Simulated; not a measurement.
# Screening length and gate capacitance of a 2H-MoSSe bilayer from the polarisability of one sheet

A designer of a double-gated device wants the capacitance of a layered stack without a new calculation for every number of layers. For two sheets of the Janus compound MoSSe, in 2H (AA′) stacking, the polarisability of one free monolayer should suffice. The first attempt below contains an error in the capacitance; it is left standing until a check exposes it, and is then corrected.

## From dipoles to a length

Two plates carry charge densities $\pm\sigma$. The displacement $D=\sigma$ is the same in every layer between them, and the field in the empty gaps is $F_0=\sigma/\varepsilon_0$. A sheet with induced dipole $p$ on each cell of area $A$ lowers the voltage by $p/(\varepsilon_0A)$. For small fields $p=\alpha F_0$, so the lowering is $F_0\ell$ with

$$\ell=\frac{\alpha}{\varepsilon_0A}.$$

In a uniform slab of thickness $h$ and permittivity $\varepsilon$ the field is $F_0/\varepsilon$, which gives $\ell=h(1-1/\varepsilon)$. A single atomic sheet has no sharp $h$, but its $\ell$ is well defined.

A uniformly polarised sheet makes no field outside itself. If the sheets are treated as uniform and not overlapping, each therefore feels the same $F_0$, and their lengths add. For plates a distance $d$ apart,

$$V=F_0\Big(d-\sum_i\ell_i\Big),\qquad \frac{C}{A}=\frac{\varepsilon_0}{d-\sum_i\ell_i}.$$

A Janus sheet also has a permanent dipole. It can shift $V$ by a constant, which drops out of the differential capacitance $d\sigma/dV$ calculated here.

| quantity | symbol | value | unit | origin |
| --- | --- | --- | --- | --- |
| dipole of a cell per unit field along the normal, free 2H-MoSSe monolayer, atoms held, small fields | $\alpha_a$ | 0.2654 | e Å²/V | computed [1] |
| area of its cell | $A_a$ | 8.963 | Å² | computed [1] |
| distance between the outermost atomic planes of the stack | $t$ | 9.458 | Å | computed [1] |
| area of the stack's cell | $A_s$ | 8.947 | Å² | computed [1] |
| distance between the mid-planes of neighbouring sheets | $d_{12}$ | 6.215 | Å | computed [2] |
| gap of the stack along its band path | $E_g$ | 0.8710 | eV | computed [2] |
| distance from the outermost atoms to each gate's charge plane | $g$ | 5 | Å | chosen condition |
| relative permittivity of SiO₂ in the definition of the equivalent oxide thickness | $\varepsilon_{ox}$ | 3.9 | – | convention |

[1] Computed: unnamed code, plane-wave DFT, PBE-D3(BJ), built-in PAW; response to a field along the normal, atoms held.

[2] Computed: unnamed code, plane-wave DFT, PBE-D3(BJ), built-in PAW.

Constants: $\varepsilon_0$ = 8.8542×10⁻¹² F/m; $e$ = 1.6022×10⁻¹⁹ C.

## The first attempt

With the dipole in e Å and the field in V/Å, the vacuum permittivity is needed in matching units:

$$\tilde\varepsilon_0=\frac{8.8542\times10^{-12}}{1.6022\times10^{-19}}\times10^{-10}=0.005526\ \text{e/(V Å)}.$$

The screening length of one monolayer is

$$\ell_a=\frac{\alpha_a}{\tilde\varepsilon_0A_a}=\frac{0.2654}{0.005526\times8.963}=5.358\ \text{Å},$$

and that of the two sheets is

$$\ell=2\times5.358=10.72\ \text{Å}.$$

The stack fills the space between the plates, so its thickness $t$ is put in for $d$. The length left after screening is the difference between $t$ and $\ell$. Since 1 F/m² is 100 µF/cm²,

$$\frac{C}{A}=\frac{8.8542\times10^{-12}}{|9.458-10.72|\times10^{-10}}\times100=7.016\ \text{µF/cm}^2.$$

## A negative length

The absolute value hid a warning. With its sign, the difference is

$$t-\ell=9.458-10.72=-1.262\ \text{Å}.$$

The capacitance would be negative, which no passive capacitor allows. The slab formula gives the same alarm: for any $\varepsilon>1$, $\ell$ must be smaller than the dielectric thickness, yet here it exceeds $t$.

The fault lies in what $t$ measures. It runs from the outermost nuclei on one side to those on the other, while the electrons that screen the field reach beyond them. The gates are not at those nuclei either: each charge plane stands a distance $g$ farther out, and these gaps are capacitors in series with the stack. The length in the formula must run from gate to gate.

## The corrected capacitance

The distance between the gates is

$$d=t+2g=9.458+2\times5=19.46\ \text{Å},$$

which leaves a vacuum-equivalent thickness

$$d_v=d-\ell=19.46-10.72=8.740\ \text{Å}.$$

The capacitance per area is then

$$\frac{C}{A}=\frac{8.8542\times10^{-12}}{8.740\times10^{-10}}\times100=1.013\ \text{µF/cm}^2.$$

An oxide of relative permittivity $\varepsilon_{ox}$ has the same capacitance at the thickness

$$\text{EOT}=\varepsilon_{ox}d_v=\frac{3.9\times8.740}{10}=3.41\ \text{nm},$$

where the 10 converts Å to nm. The space between the gates has the effective permittivity

$$\varepsilon_{eff}=\frac{d}{d_v}=\frac{19.46}{8.740}=2.23.$$

This is an average over sheets and empty gaps, not a constant of MoSSe.

The stack's cell is slightly smaller than the monolayer's. Spreading the same dipoles over the stack's own area gives

$$\ell'=\frac{2\alpha_a}{\tilde\varepsilon_0A_s}=\frac{2\times0.2654}{0.005526\times8.947}=10.74\ \text{Å}.$$

| quantity | by hand | reference | unit | hand value less reference |
| --- | --- | --- | --- | --- |
| screening length; reference: the whole stack in a field, dipole per area over ε₀ times the field | 10.72 | 10.81 (a) | Å | −0.090 (−0.8 %) |
| screening length with the stack's cell area | 10.74 | 10.81 (a) | Å | −0.070 (−0.6 %) |
| capacitance per area; reference: the same gates with the stack's own screening length | 1.013 | 1.024 (a) | µF/cm² | −0.011 (−1.1 %) |

(a) Full calculation, as in [1].

The reference is a density-functional calculation of the whole bilayer in a field, at the same PBE-D3(BJ) level as the monolayer. It tests the addition of the sheets, not the accuracy of PBE. The capacitance is no second test, because its reference uses the same gates and differs only in $\ell$.

The sum falls short by 0.090 Å. The change of area accounts for about 0.02 Å of this, as $\ell'$ shows. In the full calculation the field midway between the sheets is only about a fifth of the applied one, so their induced charges do overlap. Overlap alone leaves the sum of the dipoles unchanged; the rest of the miss would need a change in the response itself. Charge shifting from sheet to sheet would add to the dipole and has the right sign, but this is an argument for the sign, not a proof of the size. The calculation of the stack in a field also warned of a rough exchange-correlation potential where the density is thin, and numerical noise from this source may contribute.

## How far the capacitance can be trusted

The relative error of $C/A$ is that of $\ell$ multiplied by $\ell/d_v$, about 1.2 here. Semilocal functionals such as PBE commonly err by a few per cent in polarisability, usually upwards, so the capacitance carries a slightly larger doubt. Closer gates would raise the factor.

The choice of gate distance matters more. Moving each gate out by 1 Å would lower the capacitance by roughly a fifth. The result therefore belongs to this arrangement of ideal charge planes, whereas $\ell$ belongs to the stack. A real metal in contact with MoSSe would also exchange charge with it.

The atoms were held still. Their relaxation would add to $\ell$ and raise the capacitance. In 2H dichalcogenides the effective charges for motion along the normal are small, so this addition is expected to be modest; in strongly polar sheets it could be large.

The stack must also remain insulating. The field shifts the levels of neighbouring sheets by $eF_0(d_{12}-\ell_a)$, where $d_{12}-\ell_a=0.857$ Å. In the full calculation the permanent dipoles of the two sheets point the same way and already offset their levels. If the two band edges lay entirely on different sheets, the computed gap of 0.871 eV would close near 1 V/Å for the unfavourable polarity; an edge state shared between the sheets would shift less. PBE gaps are usually too small, so the true threshold should be higher.

## What the agreement says about MoSSe

In the full calculation the gap of the stack is only about half that of the free monolayer, so close additivity does not mean that the sheets are electronically independent. The response along the normal draws on the whole valence charge, most of it bound within one sheet between closed chalcogen faces. The permanent dipoles and the coupling across the van der Waals gap can move the band edges while barely changing that response. This is a plausible reason why one free monolayer predicts the bilayer's screening length to within one per cent of the full calculation.

Measured cost of this study's runs, whether or not they are used above (PBE-D3(BJ), MoSeS, k-mesh 18×18×1, cutoff 420 eV), on shared hosts:

| run | atoms | hardware | runs | wall time |
| --- | --- | --- | --- | --- |
| SCF, bands and DOS | 6 | 4 threads of Intel Xeon at 2.50GHz (Skylake/Cascade Lake) | 1 | 38 s |
| SCF and bands | 6 | 4 threads of Intel Xeon at 2.50GHz (Skylake/Cascade Lake) | 10 | 36 to 44 s each |
| SCF, bands and DOS | 3 | 2 threads of Intel Xeon 6975P-C (Granite Rapids) | 2 | 17 s each |
| SCF and bands | 3 | 2 threads of Intel Xeon 6975P-C (Granite Rapids) | 3 | 8.1 to 8.8 s each |
